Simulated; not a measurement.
# 1T-HgI2 monolayer in a perpendicular field, part 3 of 3

Aim: how the 1T-HgI2 monolayer screens a field along its normal, and what the field does to its bands. A positive field points along +c.

Plane-wave DFT, PBEsol-D3(BJ), built-in PAW (the session's first sound run).

So far, gap along the path (eV): 1.29 in steps 3, 5, 6, 7 and 8.

## (9) Response, atoms held

This step: plane-wave DFT, PBEsol-D3(BJ), built-in PAW; response to a field along the normal, atoms held.

The dipoles give the slope, and the difference of two potentials shows where the field is screened.

Numbers from this step:

```
equivalent conductor thickness p/(ε₀AE) : 5.641 Å
distance between the outer atoms        : 3.487 Å
```

Table of dipole of the cell by applied field:

```
applied field (V/Å)  dipole of the cell (e·Å)
             -0.200                   -0.0947
             -0.100                   -0.0474
              0.000                   -7.6e-7
              0.100                    0.0474
              0.200                    0.0947
              0.350                     0.166
```

Local field over the applied field, running mean. From the potentials at -0.1 and 0.1 V/Å; running mean over 2.5 Å. Table of local field over applied field by z:

```
z (Å)  local field over applied field
  4.5                           0.998
  5.0                           0.995
  5.5                           0.986
  6.0                           0.959
  6.5                           0.895
  7.0                           0.776
  7.5                           0.615
  8.0                           0.438
  8.5                           0.272
  9.0                           0.150
  9.5                          0.0954
 10.0                          0.0838
 10.5                          0.0840
 11.0                          0.0840
 11.5                          0.0839
 12.0                          0.0961
 12.5                           0.153
 13.0                           0.276
 13.5                           0.443
 14.0                           0.619
 14.5                           0.780
 15.0                           0.897
 15.5                           0.960
 16.0                           0.986
 16.5                           0.995
 17.0                           0.999
```

Electrons, planar mean, per unit field. The induced electron density by z:

```
z (Å)  induced electron density (e/Å³ per V/Å)
  4.5                                   6.0e-6
  5.0                                   2.0e-5
  5.5                                   6.3e-5
  6.0                                   1.9e-4
  6.5                                   5.4e-4
  7.0                                  0.00138
  7.5                                  0.00278
  8.0                                  0.00328
  8.5                                  0.00151
  9.0                                   8.2e-4
  9.5                                   2.1e-5
 10.0                                  -7.0e-4
 10.5                                  -5.4e-4
 11.0                                   5.6e-4
 11.5                                   6.9e-4
 12.0                                  -2.5e-5
 12.5                                  -8.6e-4
 13.0                                 -0.00155
 13.5                                 -0.00330
 14.0                                 -0.00275
 14.5                                 -0.00135
 15.0                                  -5.3e-4
 15.5                                  -1.8e-4
 16.0                                  -6.1e-5
 16.5                                  -1.9e-5
 17.0                                  -5.8e-6
```

The smaller of the gaps on the path and on the k-mesh, counted as 0 under 0.03 eV. The gap by applied field:

```
applied field (V/Å)  gap (eV)
             -0.200      1.29
             -0.100      1.29
              0.000      1.29
              0.100      1.29
              0.200      1.29
              0.350      1.29
```

By hand: between -0.1 and 0.1 V/Å the dipole changes by 0.09470 e·Å, a slope of 0.4735 e·Å²/V. A perfect conductor of thickness t has p = ε₀AEt, so t = 180.95 × 0.4735 / 15.188 = 5.64 Å (e/ε₀ = 180.95 V·Å, A in Å²).

The induced dipole is that of a conductor 5.64 Å thick.

## (10) With spin-orbit coupling, k-mesh 12×12×1

This step: plane-wave DFT, PBE, fully relativistic PAW with spin-orbit coupling.

Heavy atoms split their bands by spin-orbit coupling, so this run uses fully relativistic files and two-component states.

File input.yaml:

```yaml
crystal:
  lattice:
    - [4.1878384585, 0.0, 0.0]
    - [-2.0939192293, 3.626774492, 0.0]
    - [0.0, 0.0, 21.4867655785]
  atoms:
    - { symbol: I, position: [0.6666666667, 0.3333333333, 0.4188624838] }
    - { symbol: Hg, position: [0.0, 0.0, 0.5] }
    - { symbol: I, position: [0.3333333333, 0.6666666667, 0.5811375162] }
kpoints:
  mp_grid: { grid: [12, 12, 1] }
  band_path: { path: [[0, 0, 0], [0.12, 0, 0]], npoints: 24 }
hamiltonian:
  xc: pbe
  pseudopotentials: { kind: paw_fr }
magnetization:
  noncollinear: true
  spin_orbit: true
scf:
  occupations: { method: fermi_dirac, width: 0.05 }
  convergence: { dr2_threshold: 1.0e-09 }
efield:
  axis: 3
  dipole_correction: true
  ramp_position: 0.97
  ramp_width: 0.06
  amplitude: 0
output:
  write_potential: true
  write_density: true
  volumetric_format: npy
```

On the command line:

```sh
$ dft run input.yaml --threads 4 --pin off --max-ram 6144MiB --backend cpu --events-out ev --progress --plain --runs-dir out
```

Numbers of over 12 decimals in the logs are rounded to 6 here.

What it wrote:

```text
[...]
non-collinear run that drives no moment, with spin-orbit: no starting moment large enough to seed its density (crystal.atoms[].spin), no starting occupations that ask for one, no magnetisation constraint and no magnetic field, so the semilocal B_xc is pinned to zero
Crystal: 3 atoms, lattice volume = 326.348 Å³
Basis set: ecut = 420 eV, 6281 PW (Γ)
Bands: 66, of which v1, the nominal top of the filled ones, is band 54 counted from 1 (53 counted from 0)
Symmetry: 6 space group operations + 6 with time reversal
k-points: 19 of 144 (time reversal used)
Projection manifold: j_resolved (fully-relativistic pseudo-atomic orbitals)
[...]
SCF iter   1: F=—  HF=-28886.926739 eV  |F-HF|=—  |Δ(HF+E_count)|=         —  Δρ=1.25e-2  dr2=1.18e0  dr2_m=0.00e0 (ungated)  ethr=2.44e-3  |M|=0.00e0 ∫|m|=0.00e0 μB  |m|>n=0.0e0 m-floor=0.0e0 τ_xc=0.0e0  β_m=0.30  p=0.000 e·Å  D=6.71e-15 V/Å  ΔV_dip=-0.00 eV  dr2_dipole=2.46e-10  V_vac-E_F(+/−)=4.81/4.81 eV  ⟨swp⟩=3.2  Hψ=8901  notcnv=0
[...]
spin=Noncollinear: Resta preconditioning applied to the charge; magnetization (m_x, m_y, m_z) channels mix plain (no charge-response kernel on spin).
SCF iter   2: F=—  HF=-28886.660234 eV  |F-HF|=—  |Δ(HF+E_count)|=   2.67e-1  Δρ=6.93e-3  dr2=2.30e-1  dr2_m=0.00e0 (ungated)  ethr=2.19e-3  |M|=0.00e0 ∫|m|=0.00e0 μB  |m|>n=0.0e0 m-floor=0.0e0 τ_xc=0.0e0  β_m=0.42  p=0.000 e·Å  D=2.55e-6 V/Å  ΔV_dip=-0.00 eV  dr2_dipole=5.43e-10  V_vac-E_F(+/−)=5.05/5.05 eV  ⟨swp⟩=3.6  Hψ=2051  notcnv=0  defer=10
[...]
SCF iter  10: F=-28886.604399 eV  HF=-28886.604399 eV  |F-HF|=6.44e-10  |Δ(HF+E_count)|=  1.82e-11  Δρ=4.57e-7  dr2=6.30e-10  dr2_m=0.00e0 (ungated)  ethr=1.85e-12  |M|=0.00e0 ∫|m|=0.00e0 μB  |m|>n=0.0e0 m-floor=0.0e0 τ_xc=0.0e0  p=-0.000 e·Å  D=-1.04e-7 V/Å  ΔV_dip=0.00 eV  dr2_dipole=2.86e-12  V_vac-E_F(+/−)=5.03/5.03 eV  ⟨swp⟩=12.4  Hψ=6342  notcnv=0
SCF 1 converged in 10 iterations: F = -28886.604399 eV  dr2 = 6.30e-10
[...]
SCF converged after 10 iterations
Magnetization: |M| = 0.0000 μB,  M = (+0.0000, +0.0000, +0.0000) μB
Absolute magnetization: 0.0000 μB (∫|m|)
  site 0: m = (+0.0000, +0.0000, +0.0000) μB, |m| = 0.0000 μB  (R = 1.23 Å)
  site 1: m = (+0.0000, +0.0000, +0.0000) μB, |m| = 0.0000 μB  (R = 1.23 Å)
  site 2: m = (+0.0000, +0.0000, +0.0000) μB, |m| = 0.0000 μB  (R = 1.23 Å)
Free energy (F): -28886.604399 eV
[...]
Internal energy: -28886.604398 eV  (E = F + TS)
E sigma→0 (E₀):  -28886.604398 eV
Entropy (-TS):   -0.000001 eV (-0.000 meV/atom)
Fermi energy:    -0.808178 eV
Dipole field:    D = -0.000002 V/Å  (p = -0.000003 e·Å, saw-weighted, corrected)
Work function:   Φ+ = 5.0318 eV   Φ− = 5.0318 eV
[...]
--- Band table (eV; the first three rows and the last of 19) ---
  k-point 0: bands = [... 50 lower, -1.8802, -1.8802, -1.3068, -1.3068, 0.3703, 0.3703, 2.5262, 2.5262, ... 8 higher]
  k-point 1: bands = [... 50 lower, -1.9042, -1.9042, -1.4780, -1.4780, 0.5538, 0.5538, 2.8075, 2.8075, ... 8 higher]
  k-point 2: bands = [... 50 lower, -2.2148, -2.2148, -1.6553, -1.6553, 0.7489, 0.7489, 3.0882, 3.0882, ... 8 higher]
  k-point 18: bands = [... 50 lower, -2.4409, -2.4409, -2.2946, -2.2946, 0.3071, 0.3071, 3.8547, 3.8547, ... 8 higher]
```

The job ended after 71 s (4 threads of Arm Neoverse V2, shared host; peak memory 2 GiB; 4.7 min of CPU time).

Numbers from this step:

```yaml
dipole_along_the_normal: -3.40e-6 e·Å
gap_along_the_path: 1.677 eV
smallest_direct_gap_along_the_path: 1.677 eV
gap_the_smaller_of_path_and_mesh: 1.059 eV
```

Electronic bands along the path, in eV, zero at the Fermi level of the run, which the smearing sets inside the gap:

```
  point  band 51  band 52  band 53  band 54  band 55  band 56  band 57  band 58
      Γ    -1.07    -1.07    -0.50    -0.50     1.18     1.18     3.33     3.33
halfway    -1.06    -1.06    -0.60    -0.60     1.28     1.28     3.49     3.49
    end    -1.20    -1.20    -0.77    -0.77     1.48     1.48     3.80     3.80
```

The gap is 1.06 eV. The band edges sampled here don't span that gap, so no ionisation energy or affinity is read off.

## (11) With spin-orbit coupling, k-mesh 12×12×1, field 0.2 V/Å

The same in a field along the normal.

input.yaml: that of step 10 with these lines changed.

```diff
@@ -26,3 +26,3 @@
   ramp_width: 0.06
-  amplitude: 0
+  amplitude: 0.2
 output:
```

What it wrote:

```text
[...]
Crystal: 3 atoms, lattice volume = 326.348 Å³
Basis set: ecut = 420 eV, 6281 PW (Γ)
Bands: 66, of which v1, the nominal top of the filled ones, is band 54 counted from 1 (53 counted from 0)
Symmetry: 6 space group operations + 6 with time reversal
k-points: 19 of 144 (time reversal used)
[...]
k-point 1: bands = [... 50 lower, -1.9101, -1.9030, -1.4802, -1.4773, 0.5472, 0.5536, 2.7859, 2.8149, ... 8 higher]
  k-point 2: bands = [... 50 lower, -2.2198, -2.2138, -1.6588, -1.6539, 0.7431, 0.7495, 3.0405, 3.0620, ... 8 higher]
  k-point 18: bands = [... 50 lower, -2.4613, -2.4239, -2.3042, -2.2883, 0.3026, 0.3074, 3.8403, 3.8600, ... 8 higher]
[key lines of the parts left out:]
SCF converged after 10 iterations
Magnetization: |M| = 0.0000 μB,  M = (+0.0000, +0.0000, +0.0000) μB
Free energy (F): -28886.613906 eV
Fermi energy:    -0.809621 eV
Dipole field:    D = 0.052723 V/Å  (p = 0.095087 e·Å, saw-weighted, corrected)
```

Elapsed: 73 s, on 4 threads; peak memory 2 GiB; 4.8 min of CPU time.

This step gave:

```
dipole along the normal            : 0.09509 e·Å
gap along the path                 : 1.674 eV
smallest direct gap along the path : 1.674 eV
gap, the smaller of path and mesh  : 1.057 eV
```

The dipole is 0.0951 e·Å, and the gap 1.057 eV.

## (12) Varying the input

This step: plane-wave DFT, PBEsol-D3(BJ), built-in PAW, but for the change named below.

A run with a changed input: it repeats the earlier run at 0.1 V/Å with kpoints.mp_grid.grid from [18, 18, 1] to [12, 12, 1] and hamiltonian.xc from pbesol to rpbe.

input.yaml, the sections that differ from step 11:

```yaml
kpoints:
  mp_grid: { grid: [12, 12, 1] }
  band_path:
    path: [[0, 0, 0], [0.5, 0, 0], [0.33333333, 0.33333333, 0], [0, 0, 0]]
    npoints: 16
hamiltonian:
  xc: rpbe
  dispersion: d3bj
scf:
  occupations: { method: fermi_dirac, width: 0.05 }
  convergence: { dr2_threshold: 1.0e-10 }
efield:
  axis: 3
  dipole_correction: true
  ramp_position: 0.97
  ramp_width: 0.06
  amplitude: 0.1
# crystal, output: as in step 11
# magnetization: removed
```

What it wrote:

```text
[...]
Crystal: 3 atoms, lattice volume = 326.348 Å³
Basis set: ecut = 420 eV, 6281 PW (Γ)
Bands: 33, of which v1, the nominal top of the filled ones, is band 27 counted from 1 (26 counted from 0)
Symmetry: 6 space group operations
k-points: 19 of 144 (time reversal used)
[...]
SCF iter  12: F=-28876.468907 eV  HF=-28876.468907 eV  |F-HF|=4.37e-11  |Δ(HF+E_count)|=  1.89e-10  Δρ=6.98e-8  dr2=2.83e-11  ethr=1.00e-12  p=0.047 e·Å  D=2.62e-2 V/Å  ΔV_dip=-0.56 eV  dr2_dipole=1.42e-12  V_vac-E_F(+/−)=5.76/4.37 eV  ⟨swp⟩=11.9  Hψ=2138  notcnv=0
SCF 1 converged in 12 iterations: F = -28876.468907 eV  dr2 = 2.83e-11
[...]
SCF converged after 12 iterations
Free energy (F): -28876.468907 eV
[...]
Internal energy: -28876.468907 eV  (E = F + TS)
E sigma→0 (E₀):  -28876.468907 eV
Entropy (-TS):   -0.000000 eV (-0.000 meV/atom)
Fermi energy:    -0.865465 eV
Dipole field:    D = 0.026234 V/Å  (p = 0.047313 e·Å, saw-weighted, corrected)
Work function:   not extracted (applied field tilts the vacuum); planar V_es + V_field profile in the machine report
[...]
--- Band table (eV; the first three rows and the last of 19) ---
  k-point 0: bands = [... 23 lower, -2.2058, -2.2058, -1.5790, -1.5790, 0.4503, 2.8737, 3.5157, 4.0109, ... 2 higher]
  k-point 1: bands = [... 23 lower, -2.4880, -2.2761, -1.8326, -1.6080, 0.6296, 3.1688, 3.5454, 3.9817, ... 2 higher]
  k-point 2: bands = [... 23 lower, -2.8195, -2.4705, -2.3443, -1.6723, 0.8240, 3.3526, 3.8333, 4.1158, ... 2 higher]
  k-point 18: bands = [... 23 lower, -4.1378, -4.0385, -2.3400, -2.3272, 0.3880, 4.2512, 4.2630, 5.7618, ... 2 higher]
```

Run time: 13 s. Hardware: 4 threads; peak memory 0.65 GiB.

```
                               quantity  this run  earlier run  difference
          dipole along the normal (e·Å)   0.04731      0.04735     -3.7e-5
                gap along the path (eV)     1.399        1.291        0.11
smallest direct gap along the path (eV)     1.664        1.563        0.10
```

What moves beyond 0.01 in its unit (for the dipole 0.5 % and 5e-5 e·Å): gap along the path (+0.109 eV) and smallest direct gap along the path (+0.1 eV).

The change shows in the results, which are not taken further.

## (13) Varying the input

Another changed input: it repeats the earlier run at 0.1 V/Å with scf.initial_density.chi_scale to 0.0, hamiltonian.pseudopotentials to kind: paw_fr and magnetization to noncollinear: true, spin_orbit: true.

input.yaml: that of step 12 with these lines changed.

```diff
@@ -10,3 +10,3 @@
 kpoints:
-  mp_grid: { grid: [12, 12, 1] }
+  mp_grid: { grid: [18, 18, 1] }
   band_path:
@@ -15,4 +15,5 @@
 hamiltonian:
-  xc: rpbe
+  xc: pbesol
   dispersion: d3bj
+  pseudopotentials: { kind: paw_fr }
 scf:
@@ -20,2 +21,3 @@
   convergence: { dr2_threshold: 1.0e-10 }
+  initial_density: { chi_scale: 0.0 }
 efield:
@@ -30 +32,4 @@
   volumetric_format: npy
+magnetization:
+  noncollinear: true
+  spin_orbit: true
```

What it wrote:

```text
[...]
Crystal: 3 atoms, lattice volume = 326.348 Å³
Basis set: ecut = 420 eV, 6281 PW (Γ)
Bands: 66, of which v1, the nominal top of the filled ones, is band 54 counted from 1 (53 counted from 0)
Symmetry: 6 space group operations + 6 with time reversal
k-points: 37 of 324 (time reversal used)
Projection manifold: j_resolved (fully-relativistic pseudo-atomic orbitals)
[...]
SCF iter  11: F=-28579.735791 eV  HF=-28579.735791 eV  |F-HF|=7.28e-12  |Δ(HF+E_count)|=  2.33e-10  Δρ=1.29e-7  dr2=7.27e-11  dr2_m=0.00e0 (ungated)  ethr=1.00e-12  |M|=0.00e0 ∫|m|=0.00e0 μB  |m|>n=0.0e0 m-floor=0.0e0 τ_xc=0.0e0  p=0.048 e·Å  D=2.63e-2 V/Å  ΔV_dip=-0.57 eV  dr2_dipole=1.60e-12  V_vac-E_F(+/−)=5.74/4.36 eV  ⟨swp⟩=16.4  Hψ=11396  notcnv=0
SCF 1 converged in 11 iterations: F = -28579.735791 eV  dr2 = 7.27e-11
[...]
SCF converged after 11 iterations
Magnetization: |M| = 0.0000 μB,  M = (+0.0000, +0.0000, +0.0000) μB
Absolute magnetization: 0.0000 μB (∫|m|)
  site 0: m = (+0.0000, +0.0000, +0.0000) μB, |m| = 0.0000 μB  (R = 1.23 Å)
  site 1: m = (+0.0000, +0.0000, +0.0000) μB, |m| = 0.0000 μB  (R = 1.23 Å)
  site 2: m = (+0.0000, +0.0000, +0.0000) μB, |m| = 0.0000 μB  (R = 1.23 Å)
Free energy (F): -28579.735791 eV
[...]
Internal energy: -28579.735790 eV  (E = F + TS)
E sigma→0 (E₀):  -28579.735790 eV
Entropy (-TS):   -0.000001 eV (-0.000 meV/atom)
Fermi energy:    -0.886563 eV
Dipole field:    D = 0.026341 V/Å  (p = 0.047507 e·Å, saw-weighted, corrected)
Work function:   not extracted (applied field tilts the vacuum); planar V_es + V_field profile in the machine report
[...]
--- Band table (eV; the first three rows and the last of 37) ---
  k-point 0: bands = [... 50 lower, -1.9381, -1.9381, -1.3588, -1.3588, 0.2720, 0.2720, 2.3429, 2.3429, ... 8 higher]
  k-point 1: bands = [... 50 lower, -1.9297, -1.9278, -1.4488, -1.4483, 0.3654, 0.3678, 2.4832, 2.4893, ... 8 higher]
  k-point 2: bands = [... 50 lower, -2.0429, -2.0385, -1.6150, -1.6127, 0.5531, 0.5566, 2.7852, 2.7986, ... 8 higher]
  k-point 36: bands = [... 50 lower, -2.5150, -2.4967, -2.3629, -2.3551, 0.2176, 0.2200, 3.7345, 3.7441, ... 8 higher]
```

The job ended after 2.2 min (4 threads; peak memory 2.6 GiB; 8.8 min of CPU time).

Numbers from this step:

```yaml
dipole_along_the_normal: 0.04751 e·Å
gap_along_the_path: 1.013 eV
smallest_direct_gap_along_the_path: 1.444 eV
gap_the_smaller_of_path_and_mesh: 1.013 eV
```

Electronic bands along the path, in eV, zero at the Fermi level of the run, which the smearing sets inside the gap:

```
  point  band 51  band 52  band 53  band 54  band 55  band 56  band 57  band 58
      Γ    -1.05    -1.05    -0.47    -0.47     1.16     1.16     3.23     3.23
halfway    -1.66    -1.65    -0.89    -0.89     1.36     1.36     3.90     3.90
      M    -1.58    -1.58    -0.90    -0.90     0.54     0.54     3.77     3.77
halfway    -1.65    -1.64    -1.23    -1.23     0.93     0.93     4.42     4.43
      K    -1.63    -1.61    -1.48    -1.47     1.10     1.11     4.62     4.63
halfway    -1.50    -1.49    -1.19    -1.18     1.45     1.45     4.36     4.44
      Γ    -1.05    -1.05    -0.47    -0.47     1.16     1.16     3.23     3.23
```

```
                               quantity  this run  earlier run  difference
          dipole along the normal (e·Å)   0.04751      0.04735      1.6e-4
                gap along the path (eV)     1.013        1.291       -0.28
smallest direct gap along the path (eV)     1.444        1.563       -0.12
```

What moves beyond 0.01 in its unit (for the dipole 0.5 % and 5e-5 e·Å): gap along the path (-0.277 eV) and smallest direct gap along the path (-0.119 eV).

## (14) Results

| Property | Result |
| --- | --- |
| gap without field | 1.29 eV |
| ionisation energy, upper face | 5.91 eV |
| electron affinity, upper face | 4.62 eV |
| equivalent conductor thickness, atoms held | 5.64 Å |

In words: The induced dipole equals that of a perfect conductor 5.64 Å thick, while the outer atoms lie 3.49 Å apart; an out-of-plane ε follows only once a thickness t is chosen, by 1 − 1/ε = 5.64 Å / t. The gap stays within 0.01 eV of 1.29 eV over the fields run, up to 0.35 V/Å in size. Semilocal functionals give gaps that are too small, and excitons are not included. Spin-orbit coupling enters in a check alone. With this functional, D3(BJ) tends to leave the relaxed cell short of measured lattice constants, by some per cent.

[Logs are printed without paths, hosts, clocks, repeated set-up lines and the standing remarks that a program may print on its own settings, such as how far it seeks lower states.]

[Hosts, paths, dates, database ids (printed as entryN), source tags and the programs' standing remarks are cut or masked in the printed files.]

[Maps of the electrostatic potential energy from the program leave out the sawtooth potential of an applied field or a dipole correction, so their vacuum need not be flat; planar profiles and work functions include it.]
